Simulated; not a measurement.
# RbNbS3 (model cell, started as cubic perovskite with Nb in the octahedra): following an unstable mode, part 2 of 3

Aim: this structure of RbNbS3 (model cell, started as cubic perovskite with Nb in the octahedra) is to be tested for unstable modes, and one is followed downhill.

DFT PBE, scalar-relativistic, plane waves, PAW; PAW set soft_1.

So far, highest frequency on the path or at a solved wavevector (cm⁻¹): step 2 (response at finite wavevector) 440. Also lowest frequency on the path (cm⁻¹): step 2 -238.

The structure was built from a prototype and need not be the compound's stable phase.

### 5. Energy along the mode, all amplitudes (two of the runs are shown above)

An imaginary frequency means negative curvature, so the energy should fall and then rise again as anharmonic terms take over.

Numbers from this step:

```
depth at the lowest point sampled  : 2.999 meV/atom
largest atomic shift at that point : 0.08 Å
```

The energy from the parent by largest atomic shift:

```tsv
largest atomic shift (Å)	energy from the parent (meV/atom)
0.0000	0
0.0400	-1.81
0.0800	-3.00
0.1400	6.59
```

Displacement at unit largest shift by atom:

```tsv
atom	x (Å)	y (Å)	z (Å)	size
Rb1	0.00	0.00	0.00	0.00
Rb2	0.00	0.00	0.00	0.00
Nb3	0.00	0.00	0.00	0.00
Nb4	0.00	0.00	0.00	0.00
S5	0.00	0.00	0.00	0.00
S6	0.00	0.00	0.00	0.00
S7	0.00	1.00	0.00	1.00
S8	0.00	-1.00	0.00	1.00
S9	1.00	0.00	0.00	1.00
S10	-1.00	0.00	0.00	1.00
```

The lowest of the steps tried is at 0.08 Å, 3.00 meV/atom below the parent; the bottom of the well need not coincide with a step.

### 6. Relaxation from the frozen mode

Starting from the lowest point found, all atoms and the cell are let go, so that strain and other modes of the same symmetry can join in.

input.yaml

```yaml
crystal:
  lattice:
    - [4.9016615543, 4.9016615543, 0.0]
    - [4.9016615543, 0.0, 4.9016615543]
    - [4.9016615543, 0.0, -4.9016615543]
  atoms:
    - { symbol: Rb, position: [0.0, 0.5, 0.5] }
    - { symbol: Rb, position: [0.0, 0.0, 0.0] }
    - { symbol: Nb, position: [0.5, 0.25, 0.75] }
    - { symbol: Nb, position: [0.5, 0.75, 0.25] }
    - { symbol: S, position: [0.5, 0.5, 0.5] }
    - { symbol: S, position: [0.5, 0.0, 0.0] }
    - { symbol: S, position: [0.0163209963, -0.0081604981, 0.4918395019] }
    - { symbol: S, position: [-0.0163209963, 0.5081604981, 0.0081604981] }
    - { symbol: S, position: [0.5, 0.0081604981, 0.5081604981] }
    - { symbol: S, position: [0.5, 0.4918395019, -0.0081604981] }
kpoints:
  mp_grid: { grid: [8, 8, 8] }
hamiltonian:
  xc: pbe
  pseudopotentials: { kind: paw, paw: { folder: soft_1 } }
scf:
  occupations: { method: methfessel_paxton, width: 0.2 }
output:
  forces: true
  stress: true
  eigenvalues: true
relax:
  adjacent_minimum: "off"
  f_tol: 0.002
  max_steps: 120
  cell: { stress_tol: 0.03 }
```

The run is started by

```
$ dft run input.yaml --threads 4 --pin off --max-ram 16384MiB --backend cpu --events-out ev --progress --plain --runs-dir out
```

Numbers of over 12 decimals in the logs are rounded to 6 here.

The log of the run:

```text
[...]
Crystal: 10 atoms, lattice volume = 235.537 Å³
Basis set: ecut = 420 eV, 4645 PW (Γ), exchange–correlation on 96×96×96 points (8 copies of the dense FFT grid, shifted against one another)
Bands: 50, of which v1, the nominal top of the filled ones, is band 40 counted from 1 (39 counted from 0)
Symmetry: 16 space group operations
[...]
k-points: 59 of 512
[...]
SCF iter   1: F=—  HF=-21065.007143 eV  |F-HF|=—  |Δ(HF+E_count)|=         —  Δρ=5.66e-2  dr2=1.64e1  ethr=3.10e-3  ⟨swp⟩=8.3  Hψ=13491  notcnv=0
[...]
SCF iter  11: F=-21061.364685 eV  HF=-21061.364685 eV  |F-HF|=6.65e-9  |Δ(HF+E_count)|=   2.77e-8  S|Δr|=    0.00e0  Δρ=1.40e-6  dr2=8.74e-9  ethr=1.25e-10  ⟨swp⟩=4.9  Hψ=9930  notcnv=0
SCF 1 converged in 11 iterations: F = -21061.364685 eV  dr2 = 8.74e-9
[...]
relax step   1: F+E_penalty+E_count = -21061.36468465 eV  Δ(F+E_penalty+E_count) = +0.000e0 eV  max|allowed force component| = 7.138e-2 eV/Å  Δτ_max = 0.0000 Å  P = +0.377 GPa  Ω = 235.537 Å³  (11 SCF iters, dr2 threshold 1.00e-7 eV, accepted)
Crystal: 10 atoms, lattice volume = 236.829 Å³
[...]
SCF iter   5: F=-21061.367205 eV  HF=-21061.367205 eV  |F-HF|=2.41e-8  |Δ(HF+E_count)|=   1.96e-7  S|Δr|=    0.00e0  Δρ=6.22e-6  dr2=1.64e-7  ethr=9.33e-10  ⟨swp⟩=5.4  Hψ=10569  notcnv=0
SCF 2 converged in 5 iterations: F = -21061.367205 eV  dr2 = 1.64e-7
relax step   2: F+E_penalty+E_count = -21061.36720486 eV  Δ(F+E_penalty+E_count) = -2.520e-3 eV  max|allowed force component| = 1.873e-2 eV/Å  Δτ_max = 0.0026 Å  P = -0.065 GPa  Ω = 236.829 Å³  energy of the carried Pulay correction = -7.945e-5 eV  (5 SCF iters, dr2 threshold 7.46e-7 eV, accepted)
Crystal: 10 atoms, lattice volume = 236.618 Å³
[...]
SCF iter   5: F=-21061.367400 eV  HF=-21061.367400 eV  |F-HF|=2.04e-9  |Δ(HF+E_count)|=   1.79e-8  S|Δr|=    0.00e0  Δρ=1.84e-6  dr2=1.45e-8  ethr=6.66e-11  ⟨swp⟩=5.2  Hψ=10548  notcnv=0
SCF 3 converged in 5 iterations: F = -21061.367400 eV  dr2 = 1.45e-8
relax step   3: F+E_penalty+E_count = -21061.36739962 eV  Δ(F+E_penalty+E_count) = -1.948e-4 eV  max|allowed force component| = 8.565e-3 eV/Å  Δτ_max = 0.0015 Å  P = -0.014 GPa  Ω = 236.618 Å³  energy of the carried Pulay correction = -6.653e-5 eV  (5 SCF iters, dr2 threshold 5.33e-8 eV, accepted)
[...]
relax step   4: F+E_penalty+E_count = -21061.36743048 eV  Δ(F+E_penalty+E_count) = -3.086e-5 eV  max|allowed force component| = 1.674e-3 eV/Å  Δτ_max = 0.0011 Å  P = +0.002 GPa  Ω = 236.531 Å³  energy of the carried Pulay correction = -6.118e-5 eV  (6 SCF iters, dr2 threshold 4.59e-9 eV, accepted)
[...]
SCF iter   4: F=-21061.367489 eV  HF=-21061.367489 eV  |F-HF|=8.00e-11  |Δ(HF+E_count)|=   8.40e-7  S|Δr|=    0.00e0  Δρ=1.16e-7  dr2=2.33e-11  ethr=1.00e-12  ⟨swp⟩=7.8  Hψ=16181  notcnv=0
SCF 5 converged in 4 iterations: F = -21061.367489 eV  dr2 = 2.33e-11
[...]
relax step   5: F+E_penalty+E_count = -21061.36748861 eV  Δ(F+E_penalty+E_count) = -5.813e-5 eV  max|allowed force component| = 1.677e-3 eV/Å  Δτ_max = 0.0000 Å  P = +0.002 GPa  Ω = 236.531 Å³  stress off target by 7.46e-3 GPa  SCF on the basis re-selected at this cell (its energy is not comparable with the rows above)  (4 SCF iters)
basis re-selected at this cell: Δ(F+E_penalty+E_count) = -5.813e-5 eV, ΔP = -0.000 GPa vs the last step (what re-selecting the basis moved, of the pressure what is left beyond the Pulay correction that the steps carried, after the strain that the cell walked since its last selection, with what the two solves' SCF thresholds leave and, on support functions, any second-order correction that the steps lacked; it is no m [...]
SCF converged after 4 iterations
[...]
Free energy (F): -21061.367489 eV
[...]
Internal energy: -21061.388041 eV  (E = F + TS)
E sigma→0 (E₀):  -21061.372627 eV
Entropy (-TS):   0.020552 eV (2.055 meV/atom)
Fermi energy:    6.879142 eV
[...]
--- Forces (eV/Å), atoms counted from 1 ---
  atom   1  Rb     0.00000000     0.00000000     0.00000000
  atom   2  Rb     0.00000000     0.00000000    -0.00000000
  atom   3  Nb     0.00000000     0.00000000     0.00000000
  atom   4  Nb    -0.00000000    -0.00000000     0.00000000
  atom   5  S      0.00000000     0.00000000     0.00000000
  atom   6  S      0.00000000     0.00000000    -0.00000000
  atom   7  S     -0.00000000    -0.00167656     0.00000000
  atom   8  S      0.00000000     0.00167656     0.00000000
  atom   9  S     -0.00167656    -0.00000000     0.00000000
  atom  10  S      0.00167656    -0.00000000     0.00000000
  max |Σ_I F_I| component: 1.39e-17 eV/Å
--- Stress (GPa, compression-positive) ---
       -0.001143       0.000000       0.000000
       -0.000000      -0.001143       0.000000
        0.000000       0.000000       0.007464
  P = ⅓ Tr σ = 0.0017 GPa (0.017 kbar)
--- Band table (eV; the first three rows and the last of 59) ---
  k-point 0: bands = [... 36 lower, 6.2821, 6.4704, 6.4704, 6.4742, 7.0778, 7.0778, 7.1788, 8.2424, ... 6 higher]
  k-point 1: bands = [... 36 lower, 6.2295, 6.5491, 6.6605, 6.7083, 7.0190, 7.0420, 7.1751, 8.5340, ... 6 higher]
  k-point 2: bands = [... 36 lower, 6.0133, 6.5223, 6.6030, 6.7406, 7.2240, 7.2928, 7.3744, 8.8639, ... 6 higher]
  k-point 58: bands = [... 36 lower, 5.4542, 5.4542, 6.3028, 6.3028, 7.8652, 7.8652, 8.8021, 8.8021, ... 6 higher]
--- Relaxed structure (4 steps of the walk, 4 accepted, 1 SCFs on fresh bases) ---
  F+E_penalty+E_count = -21061.36748861 eV   max|allowed force component| = 1.677e-3 eV/Å   (the final SCF, on the basis selected at the relaxed cell)
  cell:  # Å, volume = 236.5312 Å³
    - [4.914678, 4.914678, 0.0]
    - [4.914678, 0, 4.896305]
    - [4.914678, 0, -4.896305]
  atoms:
    - { symbol: Rb, position: [0, 0.5, 0.5] }
    - { symbol: Rb, position: [0, 0, 0] }
    - { symbol: Nb, position: [0.5, 0.25, 0.75] }
    - { symbol: Nb, position: [0.5, 0.750000, 0.250000] }
    - { symbol: S, position: [0.5, 0.5, 0.5] }
    - { symbol: S, position: [0.5, 0, 0] }
    - { symbol: S, position: [0.015281, -0.00764041, 0.492360] }
    - { symbol: S, position: [-0.015281, 0.507640, 0.00764041] }
    - { symbol: S, position: [0.5, 0.00764041, 0.507640] }
    - { symbol: S, position: [0.5, 0.492360, -0.00764041] }
```

Wall time 64 s (4 threads of Arm Neoverse V2, shared host); peak memory 0.94 GiB; 4.2 min of CPU time.

Step by step:

```tsv
step	energy less that of the first step (eV)	largest force component (eV/Å)	pressure (GPa)	volume (Å³)
1	0.0000	0.0714	0.38	235.54
2	-0.0025	0.0187	-0.06	236.83
3	-0.0027	0.0086	-0.01	236.62
4	-0.0027	0.0017	0.00	236.53
5*	-0.0028	0.0017	0.00	236.53
```

Relaxation steps marked * repeat the geometry before them on a plane-wave basis chosen anew for their cell, so energy and pressure can jump there.

The run keeps the 16 symmetry operations that it works with, so distortions that break them were not tested.

```tsv
conventional cell, symmetrised	before	after	change
a (Å)	6.932	6.950	+0.3 %
b (Å)	6.932	6.950	+0.3 %
c (Å)	9.803	9.793	-0.1 %
volume (Å³/atom)	23.55	23.65	+0.4 %
```

This step gave:

```yaml
pressure: 0.001726 GPa
volume_per_atom: 23.65 Å³
gap_on_the_k_mesh: 0.1907 eV
```

The distorted start has space group I4/mcm; the relaxation ends in I4/mcm.

### 7. The new phase in its own primitive cell

The relaxed structure is symmetrised, reduced to its primitive cell and relaxed tightly, as its phonons need.

input.yaml

```yaml
crystal:
  lattice:
    - [-3.4752019671, 3.4752019671, 4.896304521]
    - [3.4752019671, -3.4752019671, 4.896304521]
    - [3.4752019671, 3.4752019671, -4.896304521]
  atoms:
    - { symbol: Rb, position: [0.25, 0.25, 0.0] }
    - { symbol: Rb, position: [0.75, 0.75, 0.0] }
    - { symbol: Nb, position: [0.0, 0.5, 0.5] }
    - { symbol: Nb, position: [0.5, 0.0, 0.5] }
    - { symbol: S, position: [0.25, 0.75, 0.5] }
    - { symbol: S, position: [0.75, 0.25, 0.5] }
    - { symbol: S, position: [0.2576404139, 0.7576404139, 0.0152808278] }
    - { symbol: S, position: [0.7423595861, 0.2423595861, 0.9847191722] }
    - { symbol: S, position: [0.2423595861, 0.2576404139, 0.5] }
    - { symbol: S, position: [0.7576404139, 0.7423595861, 0.5] }
kpoints:
  mp_grid: { grid: [6, 6, 6] }
hamiltonian:
  xc: pbe
  pseudopotentials: { kind: paw, paw: { folder: soft_1 } }
scf:
  occupations: { method: methfessel_paxton, width: 0.2 }
output:
  forces: true
  stress: true
  eigenvalues: true
relax:
  adjacent_minimum: "off"
  f_tol: 0.001
  max_steps: 60
  cell: { stress_tol: 0.01 }
```

The log of the run:

```text
[...]
Crystal: 10 atoms, lattice volume = 236.531 Å³
Basis set: ecut = 420 eV, 4645 PW (Γ), exchange–correlation on 96×96×96 points (8 copies of the dense FFT grid, shifted against one another)
Bands: 50, of which v1, the nominal top of the filled ones, is band 40 counted from 1 (39 counted from 0)
Symmetry: 16 space group operations
[...]
k-points: 30 of 216
[...]
- { symbol: Rb, position: [0.75, 0.75, 0] }
    - { symbol: Nb, position: [0, 0.5, 0.5] }
    - { symbol: Nb, position: [0.5, 0, 0.5] }
    - { symbol: S, position: [0.250000, 0.75, 0.5] }
    - { symbol: S, position: [0.75, 0.250000, 0.5] }
    - { symbol: S, position: [0.257864, 0.757864, 0.015728] }
    - { symbol: S, position: [0.742136, 0.242136, 0.984272] }
    - { symbol: S, position: [0.242136, 0.257864, 0.500000] }
    - { symbol: S, position: [0.757864, 0.742136, 0.5] }
[key lines of the parts left out:]
SCF converged after 10 iterations
Free energy (F): -21061.365293 eV
Fermi energy:    6.878300 eV
P = ⅓ Tr σ = -0.0026 GPa (-0.026 kbar)
```

Wall time 34 s (4 threads); peak memory 0.78 GiB.

Little changed from the start: no atom moved by 0.005 Å and no cell edge by 0.1 %.

Numbers from this step:

```
pressure           : -0.002594 GPa
volume per atom    : 23.67 Å³
gap on the k-mesh  : 0.2757 eV
direct gap on mesh : 0.2857 eV
```

The largest force component left is 0.017 meV/Å and the pressure is -0.003 GPa, within the tolerances set. The cell now holds 23.67 Å³/atom.

(Part 2 of 3 ends here.)

[Logs are printed without paths, hosts, clocks, repeated set-up lines and the standing remarks that a program may print on its own settings, such as how far it seeks lower states.]

[Hosts, paths, dates, database ids (printed as entryN), source tags and the programs' standing remarks are cut or masked in the printed files.]
